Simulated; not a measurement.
# λ, α²F and ρ(T) of BaNiB in the AlB2 type

How good a conductor is BaNiB in the AlB2 type when only phonons scatter, and how much computing does the answer need?

Program: an electronic-structure code. Level of theory: DFT LDA, scalar-relativistic, plane waves, PAW; PAW set soft_1. Results are calculated unless marked as measured.

The structure was built from a prototype and need not be the compound's stable phase.

## 1. The structure

It takes space group P-6m2 (No. 187, hexagonal). The conventional cell has a = 4.469 Å, b = 4.469 Å, c = 4.692 Å, α = 90.00°, β = 90.00°, γ = 120.00°. Nearest to Ba lie 6 B at 3.49 Å and 6 Ni at 3.49 Å. Nearest to B lie 3 Ni at 2.58 Å and 6 Ba at 3.49 Å. Nearest to Ni lie 3 B at 2.58 Å and 6 Ba at 3.49 Å. Farther neighbours are not listed.

## 2. Rough relaxation

The start is far from rest, so a relaxation with loose thresholds does the first part.

Input file input.yaml:

```yaml
crystal:
  lattice:
    - [4.46891, 0.0, 0.0]
    - [-2.23445, 3.87019, 0.0]
    - [0.0, 0.0, 4.69235]
  atoms:
    - { symbol: Ba, position: [0.0, 0.0, 0.0] }
    - { symbol: B, position: [0.33333333, 0.66666667, 0.5] }
    - { symbol: Ni, position: [0.66666667, 0.33333333, 0.5] }
kpoints:
  mp_grid: { grid: [6, 6, 4] }
hamiltonian:
  xc: lda
  pseudopotentials: { kind: paw, paw: { folder: soft_1 }, xc_functional: pbe }
scf:
  occupations: { method: gaussian, width: 0.1 }
output:
  forces: true
  stress: true
  eigenvalues: true
relax:
  adjacent_minimum: "off"
  f_tol: 0.05
  max_steps: 80
  cell: { stress_tol: 0.5 }
```

Run with:

```
$ dft run input.yaml --threads 4 --pin off --max-ram 12288MiB --backend cpu --events-out ev --progress --plain --runs-dir out
```

Numbers of over 12 decimals in the logs are rounded to 6 here.

Output:

```text
The last accepted step is kept in <dir> (removed where the run ends without a failure and the disk answers)
Engine: dft, aarch64-unknown-linux-gnu
Pseudopotentials: kind: paw
Pseudopotential: Ba, paw, valence charge 10, recommended cutoff 420 eV (normal), soft_1/Ba.paw
Pseudopotential: B, paw, valence charge 3, recommended cutoff 420 eV (normal), soft_1/B.paw
Pseudopotential: Ni, paw, valence charge 18, recommended cutoff 420 eV (normal), soft_1/Ni.paw
Functional definition: SPW92
  exchange = slater_x
  correlation = pw_c
Crystal: 3 atoms, lattice volume = 81.157 Å³
Basis set: ecut = 420 eV, 1569 PW (Γ)
Bands: 20, of which v1, the nominal top of the filled ones, is band 16 counted from 1 (15 counted from 0)
Symmetry: 12 space group operations
Space group: P-6m2 (ITA 187), of the structure as read, at distance tolerance 4.3e-5 Å
k-points: 21 of 144 (time reversal used)
Non-local potential: Ba, projectors of the file, l = 0: 3, l = 1: 2, l = 2: 2, l = 3: 2
Non-local potential: B, projectors of the file, l = 0: 2, l = 1: 2, l = 2: 1
Non-local potential: Ni, projectors of the file, l = 0: 3, l = 1: 2, l = 2: 3, l = 3: 1
PAW form: soft (Blöchl's): semilocal exchange-correlation on the pseudo side does not see the compensation charge
PAW frozen core: Ba, regenerated for the run's functional, and the local potential with it (the file was generated under x = pbe(κ = 0.804, μ = 0.219515), c = pbe(β = 0.066725))
PAW frozen core: B, regenerated for the run's functional, and the local potential with it (the file was generated under x = pbe(κ = 0.804, μ = 0.219515), c = pbe(β = 0.066725))
PAW frozen core: Ni, regenerated for the run's functional, and the local potential with it (the file was generated under x = pbe(κ = 0.804, μ = 0.219515), c = pbe(β = 0.066725))
PAW one-centre angular grid: Ba, 194 points (default); XC on 64 Gauss nodes
PAW one-centre angular grid: B, 110 points (default); XC on 64 Gauss nodes
PAW one-centre angular grid: Ni, 590 points (default); XC on 64 Gauss nodes
Initial density: superposition of atomic densities (chi_scale 0.1, normalization cell, long waves kept (reshape's long-wave potential 0.00 eV rms))
Initial wavefunctions: pseudopotential atomic-orbital guess
Functional: x = slater, c = lda
SCF iter   1: F=—  HF=-11700.681470 eV  |F-HF|=—  |Δ(HF+E_count)|=         —  Δρ=1.37e-1  dr2=1.26e1  ethr=3.10e-3  ⟨swp⟩=8.0  Hψ=2462  notcnv=0
preconditioner: auto → Kerker (q_TF=auto, 2.324 Å⁻¹)  [metal: Δε(μ)=0.055 eV  Ē_g=7.050 eV  σ=0.100 eV  W_gap=0.29  n_scr=20 (ndim 8)  ℏωp=18.9 eV  f_vac=0.000  D(μ)=4.70/eV (n_scr^D=52)]
SCF iter   2: F=—  HF=-11700.103274 eV  |F-HF|=—  |Δ(HF+E_count)|=   5.78e-1  Δρ=5.67e-2  dr2=2.41e0  ethr=3.10e-3  ⟨swp⟩=2.2  Hψ=770  notcnv=0  defer=2
preconditioner: auto → Resta (q_TF=auto, 2.324 Å⁻¹)  ε∞=8.1  [insulator: Δε(μ)=0.172 eV  Ē_g=7.092 eV  σ=0.100 eV  W_gap=0.76  n_scr=20 (ndim 8)  ℏωp=18.9 eV  f_vac=0.000  D(μ)=2.08/eV (n_scr^D=20)  ε∞_Penn≈8.1]
SCF iter   3: F=—  HF=-11699.949786 eV  |F-HF|=—  |Δ(HF+E_count)|=   1.53e-1  Δρ=7.38e-3  dr2=6.12e-2  ethr=3.10e-3  ⟨swp⟩=2.5  Hψ=599  notcnv=0  defer=3
SCF iter   4: F=—  HF=-11699.942405 eV  |F-HF|=—  |Δ(HF+E_count)|=   7.38e-3  Δρ=2.09e-3  dr2=3.48e-3  ethr=1.97e-4  ⟨swp⟩=2.0  Hψ=709  notcnv=0  defer=3
SCF iter   5: F=—  HF=-11699.941597 eV  |F-HF|=—  |Δ(HF+E_count)|=   8.08e-4  Δρ=9.71e-4  dr2=7.32e-4  ethr=1.12e-5  ⟨swp⟩=2.3  Hψ=654  notcnv=0  defer=3
SCF iter   6: F=—  HF=-11699.941588 eV  |F-HF|=—  |Δ(HF+E_count)|=   8.65e-6  Δρ=2.51e-4  dr2=5.03e-5  ethr=2.36e-6  ⟨swp⟩=2.2  Hψ=544  notcnv=0  defer=3
SCF iter   7: F=—  HF=-11699.941595 eV  |F-HF|=—  |Δ(HF+E_count)|=   6.28e-6  Δρ=5.36e-5  dr2=2.63e-6  ethr=1.62e-7  ⟨swp⟩=1.8  Hψ=618  notcnv=0  defer=3
SCF iter   8: F=—  HF=-11699.941595 eV  |F-HF|=—  |Δ(HF+E_count)|=   1.69e-7  Δρ=2.16e-5  dr2=5.33e-7  ethr=8.49e-9  ⟨swp⟩=1.0  Hψ=426  notcnv=0  defer=3
SCF iter   9: F=-11699.941595 eV  HF=-11699.941595 eV  |F-HF|=3.60e-8  |Δ(HF+E_count)|=   3.61e-8  Δρ=6.10e-6  dr2=3.15e-8  ethr=3.23e-10  ⟨swp⟩=5.2  Hψ=2003  notcnv=0
SCF 1 converged in 9 iterations: F = -11699.941595 eV  dr2 = 3.15e-8
  greatest PAW one-centre occupation: 1.001 electrons in one spin orbital (limit 2), on the Ni atom at site 2 (counted from 0), in its partial waves of l = 1
relax step   1: F+E_penalty+E_count = -11699.94159483 eV  Δ(F+E_penalty+E_count) = +0.000e0 eV  max|allowed force component| = 5.551e-17 eV/Å  Δτ_max = 0.0000 Å  P = -14.251 GPa  Ω = 81.157 Å³  (9 SCF iters, dr2 threshold 1.00e-7 eV, accepted)
Crystal: 3 atoms, lattice volume = 71.607 Å³
Basis set: ecut = 420 eV, 1413 PW (Γ)
Initial density: handed on by an earlier stage of this run
Initial wavefunctions: those handed on with the density
SCF iter   1: F=—  HF=-11700.901422 eV  |F-HF|=—  |Δ(HF+E_count)|=         —  Δρ=4.30e-2  dr2=1.10e0  ethr=3.10e-3  ⟨swp⟩=7.1  Hψ=2421  notcnv=0
preconditioner: auto → Kerker (q_TF=auto, 2.373 Å⁻¹)  [metal: Δε(μ)=0.075 eV  Ē_g=7.304 eV  σ=0.100 eV  W_gap=0.40  n_scr=20 (ndim 8)  ℏωp=20.1 eV  f_vac=0.000  D(μ)=2.08/eV (n_scr^D=20)]
SCF iter   2: F=—  HF=-11700.850896 eV  |F-HF|=—  |Δ(HF+E_count)|=   5.05e-2  Δρ=1.66e-2  dr2=1.88e-1  ethr=3.10e-3  ⟨swp⟩=2.0  Hψ=640  notcnv=0  defer=4
SCF iter   3: F=—  HF=-11700.839954 eV  |F-HF|=—  |Δ(HF+E_count)|=   1.09e-2  Δρ=2.86e-3  dr2=7.14e-3  ethr=6.06e-4  ⟨swp⟩=1.0  Hψ=416  notcnv=0  defer=4
SCF iter   4: F=—  HF=-11700.839874 eV  |F-HF|=—  |Δ(HF+E_count)|=   7.98e-5  Δρ=5.17e-4  dr2=1.57e-4  ethr=2.30e-5  ⟨swp⟩=1.0  Hψ=416  notcnv=0  defer=4
SCF iter   5: F=—  HF=-11700.839900 eV  |F-HF|=—  |Δ(HF+E_count)|=   2.58e-5  Δρ=1.10e-4  dr2=1.19e-5  ethr=5.07e-7  ⟨swp⟩=2.4  Hψ=680  notcnv=0  defer=4
SCF iter   6: F=—  HF=-11700.839900 eV  |F-HF|=—  |Δ(HF+E_count)|=   5.61e-7  Δρ=3.06e-5  dr2=8.06e-7  ethr=3.83e-8  ⟨swp⟩=2.4  Hψ=688  notcnv=0  defer=4
SCF iter   7: F=-11700.839899 eV  HF=-11700.839899 eV  |F-HF|=6.50e-8  |Δ(HF+E_count)|=   1.45e-7  Δρ=1.07e-5  dr2=1.00e-7  ethr=9.68e-10  ⟨swp⟩=7.0  Hψ=2115  notcnv=0
SCF 2 converged in 7 iterations: F = -11700.839899 eV  dr2 = 1.00e-7
relax step   2: F+E_penalty+E_count = -11700.83989936 eV  Δ(F+E_penalty+E_count) = -8.983e-1 eV  max|allowed force component| = 1.145e-16 eV/Å  Δτ_max = 0.0000 Å  P = -13.344 GPa  Ω = 71.607 Å³  energy of the carried Pulay correction = +1.880e-3 eV  (7 SCF iters, dr2 threshold 3.00e-7 eV, accepted)
Crystal: 3 atoms, lattice volume = 63.241 Å³
Basis set: ecut = 420 eV, 1239 PW (Γ)
[...]
SCF iter   4: F=—  HF=-11701.562200 eV  |F-HF|=—  |Δ(HF+E_count)|=   6.42e-4  Δρ=6.32e-4  dr2=2.43e-4  ethr=3.91e-5  ⟨swp⟩=1.8  Hψ=442  notcnv=0  defer=4
SCF iter   5: F=—  HF=-11701.562255 eV  |F-HF|=—  |Δ(HF+E_count)|=   5.52e-5  Δρ=1.03e-4  dr2=9.54e-6  ethr=7.85e-7  ⟨swp⟩=2.0  Hψ=719  notcnv=0  defer=4
SCF iter   6: F=—  HF=-11701.562247 eV  |F-HF|=—  |Δ(HF+E_count)|=   7.84e-6  Δρ=5.76e-5  dr2=1.21e-6  ethr=3.08e-8  ⟨swp⟩=2.0  Hψ=692  notcnv=0  defer=4
SCF iter   7: F=—  HF=-11701.562247 eV  |F-HF|=—  |Δ(HF+E_count)|=   1.87e-7  Δρ=1.18e-5  dr2=8.04e-8  ethr=9.68e-10  ⟨swp⟩=8.2  Hψ=2426  notcnv=0
SCF iter   8: F=-11701.562247 eV  HF=-11701.562247 eV  |F-HF|=3.26e-8  |Δ(HF+E_count)|=   5.24e-8  Δρ=4.24e-6  dr2=4.63e-9  ethr=2.59e-10  ⟨swp⟩=4.5  Hψ=1540  notcnv=0
SCF 3 converged in 8 iterations: F = -11701.562247 eV  dr2 = 4.63e-9
relax step   3: F+E_penalty+E_count = -11701.56224669 eV  Δ(F+E_penalty+E_count) = -7.223e-1 eV  max|allowed force component| = 8.327e-17 eV/Å  Δτ_max = 0.0000 Å  P = -10.521 GPa  Ω = 63.241 Å³  energy of the carried Pulay correction = +3.734e-3 eV  (8 SCF iters, dr2 threshold 3.00e-7 eV, accepted)
[...]
relax step   4: F+E_penalty+E_count = -11702.02883893 eV  Δ(F+E_penalty+E_count) = -4.666e-1 eV  max|allowed force component| = 1.866e-16 eV/Å  Δτ_max = 0.0000 Å  P = -5.255 GPa  Ω = 56.187 Å³  energy of the carried Pulay correction = +5.474e-3 eV  (8 SCF iters, dr2 threshold 3.00e-7 eV, accepted)
[...]
relax step   5: F+E_penalty+E_count = -11702.25137033 eV  Δ(F+E_penalty+E_count) = -2.225e-1 eV  max|allowed force component| = 9.714e-17 eV/Å  Δτ_max = 0.0000 Å  P = +0.196 GPa  Ω = 51.339 Å³  energy of the carried Pulay correction = +6.785e-3 eV  (9 SCF iters, dr2 threshold 3.00e-7 eV, accepted)
[...]
relax step   6: F+E_penalty+E_count = -11702.31041113 eV  Δ(F+E_penalty+E_count) = -5.904e-2 eV  max|allowed force component| = 1.611e-16 eV/Å  Δτ_max = 0.0000 Å  P = +1.430 GPa  Ω = 50.436 Å³  energy of the carried Pulay correction = +7.050e-3 eV  (8 SCF iters, dr2 threshold 3.00e-7 eV, accepted)
[...]
relax step   7: F+E_penalty+E_count = -11702.31449509 eV  Δ(F+E_penalty+E_count) = -4.084e-3 eV  max|allowed force component| = 1.426e-16 eV/Å  Δτ_max = 0.0000 Å  P = +0.001 GPa  Ω = 51.277 Å³  energy of the carried Pulay correction = +6.817e-3 eV  (7 SCF iters, dr2 threshold 3.00e-7 eV, accepted)
Initial wavefunctions: pseudopotential atomic-orbital guess (no wavefunctions were taken with the density)
iter 1 solved again at ethr=1.64e-6 eV; its pass at ethr=3.10e-3 eV (dr2=5.08e-4 eV) is discarded
SCF iter   1: F=—  HF=-11702.311378 eV  |F-HF|=—  |Δ(HF+E_count)|=         —  Δρ=2.61e-4  dr2=2.79e-6  ethr=1.64e-6  ⟨swp⟩=2.4  Hψ=3246  notcnv=0
eigensolver tolerance schedule: the retry pair's looser diagonalisation over-reported the residual by 180.90 of it (diagonalisation noise at 0.11 of the residual, at the tolerance the schedule requests for it); recorded, not acted on — ethr = c·dr2/N_el stays at c = 1.0e-1
preconditioner: auto → Kerker (q_TF=auto, 2.509 Å⁻¹)  [metal: Δε(μ)=0.094 eV  Ē_g=8.292 eV  σ=0.100 eV  W_gap=0.47  n_scr=20 (ndim 8)  ℏωp=23.8 eV  f_vac=0.000  D(μ)=2.03/eV (n_scr^D=22)]
SCF iter   2: F=—  HF=-11702.311404 eV  |F-HF|=—  |Δ(HF+E_count)|=   2.59e-5  Δρ=1.37e-4  dr2=1.17e-6  ethr=9.00e-9  ⟨swp⟩=2.3  Hψ=691  notcnv=0
SCF iter   3: F=—  HF=-11702.311407 eV  |F-HF|=—  |Δ(HF+E_count)|=   3.10e-6  Δρ=3.71e-5  dr2=1.15e-7  ethr=3.76e-9  ⟨swp⟩=1.0  Hψ=420  notcnv=0
iter 4 did not close the SCF: its close was put off for the readings that it lacked (scf_convergence_deferred on its scf_iter line)
SCF iter   4: F=-11702.311407 eV  HF=-11702.311407 eV  |F-HF|=6.62e-9  |Δ(HF+E_count)|=   2.29e-7  Δρ=6.27e-6  dr2=2.71e-9  ethr=3.72e-10  ⟨swp⟩=2.0  Hψ=545  notcnv=0
iter 5 did not close the SCF: its close was put off for the readings that it lacked (scf_convergence_deferred on its scf_iter line)
SCF iter   5: F=-11702.311407 eV  HF=-11702.311407 eV  |F-HF|=8.73e-10  |Δ(HF+E_count)|=   7.22e-9  Δρ=1.49e-6  dr2=5.50e-10  ethr=8.74e-12  ⟨swp⟩=2.0  Hψ=744  notcnv=0
SCF iter   6: F=-11702.311407 eV  HF=-11702.311407 eV  |F-HF|=3.82e-11  |Δ(HF+E_count)|=  1.02e-10  Δρ=2.61e-7  dr2=3.42e-11  ethr=1.77e-12  ⟨swp⟩=2.1  Hψ=1370  notcnv=0
SCF 8 converged in 6 iterations: F = -11702.311407 eV  dr2 = 3.42e-11
relax step   8: F+E_penalty+E_count = -11702.31140701 eV  Δ(F+E_penalty+E_count) = +3.088e-3 eV  max|allowed force component| = 1.388e-16 eV/Å  Δτ_max = 0.0000 Å  P = -0.000 GPa  Ω = 51.277 Å³  stress off target by 2.36e-1 GPa  SCF on the basis re-selected at this cell (its energy is not comparable with the rows above)  (6 SCF iters)
basis re-selected at this cell: Δ(F+E_penalty+E_count) = +3.088e-3 eV, ΔP = -0.001 GPa vs the last step (what re-selecting the basis moved, of the pressure what is left beyond the Pulay correction that the steps carried, after the strain that the cell walked since its last selection, with what the two solves' SCF thresholds leave and, on support functions, any second-order correction that the steps lacked; it is no measure of the basis error at this ecutwfc). The dense FFT grid was sized anew with the basis: this SCF ran on 24×24×36 points, the steps before it on 30×30×32, so part of this shift can come from that change (see relax.cell in the input reference). [rest of the remark cut]
SCF converged after 6 iterations
Free energy (F): -11702.311407 eV
Harris-Foulkes:  -11702.311407 eV  (|F-HF|=3.82e-11)
Internal energy: -11702.301277 eV  (E = F + TS)
E sigma→0 (E₀):  -11702.306342 eV
Entropy (-TS):   -0.010130 eV (-3.377 meV/atom)
Fermi energy:    12.583433 eV
--- Per-component energies (eV) ---
  E_band       = -372.371080
  E_kinetic    = 550.081673
  E_local      = -4501.964171  (includes V_loc(G=0)·N_el)
  E_nonlocal   = -5.086693
  E_hartree    = 2272.942352
  E_xc         = -341.832750
  E_vxc        = -313.313990  (∫ρ·V_xc dr)
  E_paw        = -6690.702919  (= ΣΔE_a)
  E_vpaw       = -647.973345  (= ΣTr[D̂ρ^β])
  E_aug_tail   = 0.000836  (compensation charges beyond the density's cutoff)
  E_ewald      = -2986.502079
  E_core_change = 0.762475  (= ΣΔE_core)
  E_smearing   = -0.010130  (= −TS)
  E_closure    = 0.000000  (closes the sum)
  Σ components = -11702.311407   (vs F -11702.311407, Δ=0.00e0)
--- Forces (eV/Å), atoms counted from 1 ---
  atom   1  Ba     0.00000000    -0.00000000     0.00000000
  atom   2  B     -0.00000000     0.00000000     0.00000000
  atom   3  Ni     0.00000000     0.00000000     0.00000000
  max |Σ_I F_I| component: 2.50e-16 eV/Å
--- Stress (GPa, compression-positive) ---
        0.117264       0.000000      -0.000000
       -0.000000       0.117264      -0.000000
       -0.000000      -0.000000      -0.235761
  P = ⅓ Tr σ = -0.0004 GPa (-0.004 kbar)
--- Band table (eV; the first three rows and the last of 21) ---
  k-point 0: bands = [... 12 lower, 10.6813, 10.6813, 12.6990, 13.0047, 14.9592, 14.9592, 17.3539, 17.8910]
  k-point 1: bands = [... 12 lower, 10.6750, 10.6750, 11.5860, 13.5018, 15.2490, 15.2490, 17.2512, 17.2617]
  k-point 2: bands = [... 12 lower, 10.6657, 10.6657, 10.8799, 13.6893, 15.7909, 15.7909, 16.5267, 16.5267]
  k-point 20: bands = [... 12 lower, 10.3713, 10.3927, 11.2917, 11.4758, 13.9054, 14.9851, 17.7601, 17.8323]
--- Relaxed structure (7 steps of the walk, 7 accepted, 1 SCFs on fresh bases) ---
  F+E_penalty+E_count = -11702.31140701 eV   max|allowed force component| = 1.388e-16 eV/Å   (the final SCF, on the basis selected at the relaxed cell)
  cell:  # Å, volume = 51.2771 Å³
    - [3.479900, -2.247887220344036e-6, -1.4827062453657603e-17]
    - [-1.739948, 3.013683, 7.413522932266108e-18]
    - [-1.5568396498077442e-17, 0, 4.889444]
  atoms:
    - { symbol: Ba, position: [0, 0, 0] }
    - { symbol: B, position: [0.333333, 0.666667, 0.5] }
    - { symbol: Ni, position: [0.666667, 0.333333, 0.5] }
```

Run time: 13 s. Hardware: 4 threads of Arm Neoverse V1, shared host; peak memory 0.49 GiB; 45 s of CPU time.

This run has no spin polarisation, although Ni can carry a moment.

Step by step:

| step | energy less that of the first step (eV) | largest force component (eV/Å) | pressure (GPa) | volume (Å³) |
| --- | --- | --- | --- | --- |
| 1 | 0.0000 | 0.0000 | -14.25 | 81.16 |
| 2 | -0.8983 | 0.0000 | -13.34 | 71.61 |
| 3 | -1.6207 | 0.0000 | -10.52 | 63.24 |
| 4 | -2.0872 | 0.0000 | -5.25 | 56.19 |
| 5 | -2.3098 | 0.0000 | 0.20 | 51.34 |
| 6 | -2.3688 | 0.0000 | 1.43 | 50.44 |
| 7 | -2.3729 | 0.0000 | 0.00 | 51.28 |
| 8* | -2.3698 | 0.0000 | 0.00 | 51.28 |

Relaxation steps marked * repeat the geometry before them on a plane-wave basis chosen anew for their cell, so energy and pressure can jump there.

The run keeps the 12 symmetry operations that it works with, so distortions that break them were not tested.

```csv
cell as run,before,after,change
a (Å),4.469,3.480,-22.1 %
b (Å),4.469,3.480,-22.1 %
c (Å),4.692,4.889,+4.2 %
volume (Å³/atom),27.05,17.09,-36.8 %
```

Final coordinates:

```
Ba B Ni
1.0
     3.47990    0.00000    0.00000
    -1.73995    3.01368    0.00000
     0.00000    0.00000    4.88944
Ba B Ni
1 1 1
Direct
  0.00000 0.00000 0.00000
  0.33333 0.66667 0.50000
  0.66667 0.33333 0.50000
```

Numbers from this step:

| Property | Result |
| --- | --- |
| pressure | -4.11e-4 GPa |
| volume per atom | 17.09 Å³/atom |
| metallic on mesh | yes |
| gap on the k-mesh | 0 eV |

The largest force is now zero by symmetry and the largest stress component 0.24 GPa.

## 3. Relaxing cell and atoms

The structure is brought to rest under this functional.

input.yaml, the sections that differ from step 2:

```yaml
crystal:
  lattice:
    - [3.4799000708, -2.2479e-06, 0.0]
    - [-1.7399480887, 3.0136829879, 0.0]
    - [0.0, 0.0, 4.8894435073]
  atoms:
    - { symbol: Ba, position: [0.0, 0.0, 0.0] }
    - { symbol: B, position: [0.3333333333, 0.6666666667, 0.5] }
    - { symbol: Ni, position: [0.6666666667, 0.3333333333, 0.5] }
kpoints:
  mp_grid: { grid: [9, 9, 6] }
relax:
  adjacent_minimum: "off"
  f_tol: 0.005
  max_steps: 80
  cell: { stress_tol: 0.05 }
# hamiltonian, scf, output: as in step 2
```

Output:

```text
[the first part of the log is left out]
  E_paw        = -6690.967408  (= ΣΔE_a)
  E_vpaw       = -648.484373  (= ΣTr[D̂ρ^β])
  E_aug_tail   = 0.000874  (compensation charges beyond the density's cutoff)
  E_ewald      = -2982.420013
  E_core_change = 0.762475  (= ΣΔE_core)
  E_smearing   = -0.013744  (= −TS)
  E_closure    = -0.000000  (closes the sum)
  Σ components = -11702.339566   (vs F -11702.339566, Δ=0.00e0)
[...]
--- Stress (GPa, compression-positive) ---
        0.009107       0.000000      -0.000000
        0.000000       0.009107      -0.000000
       -0.000000      -0.000000      -0.001968
  P = ⅓ Tr σ = 0.0054 GPa (0.054 kbar)
--- Band table (eV; the first three rows and the last of 48) ---
[...]
--- Relaxed structure (4 steps of the walk, 4 accepted, 1 SCFs on fresh bases) ---
[...]
cell:  # Å, volume = 51.5929 Å³
    - [3.494480, -2.257295835488971e-6, 0]
    - [-1.747238, 3.026310, 0]
    - [0, 0, 4.878588]
  atoms:
    - { symbol: Ba, position: [0, 0, 0] }
    - { symbol: B, position: [0.333333, 0.666667, 0.500000] }
    - { symbol: Ni, position: [0.666667, 0.333333, 0.500000] }
```

It took 9.1 s on 4 threads; peak memory 0.49 GiB; 34 s of CPU time.

The steps of the relaxation:

| step | energy less that of the first step (eV) | largest force component (eV/Å) | pressure (GPa) | volume (Å³) |
| --- | --- | --- | --- | --- |
| 1 | 0.0000 | 0.0000 | 0.56 | 51.28 |
| 2 | -0.0003 | 0.0000 | 0.06 | 51.57 |
| 3 | -0.0005 | 0.0000 | 0.04 | 51.57 |
| 4 | -0.0007 | 0.0000 | 0.00 | 51.59 |
| 5 | -0.0008 | 0.0000 | 0.01 | 51.59 |

The log counts 1 steps on a newly chosen plane-wave basis, not all of them marked here; energy and pressure can jump at such steps.

| conventional cell, symmetrised | before | after | change |
| --- | --- | --- | --- |
| a (Å) | 3.480 | 3.494 | +0.4 % |
| b (Å) | 3.480 | 3.494 | +0.4 % |
| c (Å) | 4.889 | 4.879 | -0.2 % |
| volume (Å³/atom) | 17.09 | 17.20 | +0.6 % |

The relaxed structure:

```cif
data_structure
_symmetry_space_group_name_H-M 'P 1'
_symmetry_Int_Tables_number 1
_cell_length_a 3.4945
_cell_length_b 3.4945
_cell_length_c 4.8786
_cell_angle_alpha 90.000
_cell_angle_beta 90.000
_cell_angle_gamma 120.000
_cell_volume 51.59
loop_
_atom_site_label
_atom_site_type_symbol
_atom_site_fract_x
_atom_site_fract_y
_atom_site_fract_z
_atom_site_occupancy
Ba1 Ba 0.00000 0.00000 0.00000 1
B2 B 0.33333 0.66667 0.50000 1
Ni3 Ni 0.66667 0.33333 0.50000 1
```

This step gave:

- pressure: 0.005415 GPa
- volume per atom: 17.20 Å³/atom

The largest force is now zero by symmetry and the largest stress component 0.0091 GPa.

[end of part 1 of 4]

[Logs are printed without paths, hosts, clocks, repeated set-up lines and the standing remarks that a program may print on its own settings, such as how far it seeks lower states.]

[Hosts, paths, dates, database ids (printed as entryN), source tags and the programs' standing remarks are cut or masked in the printed files.]
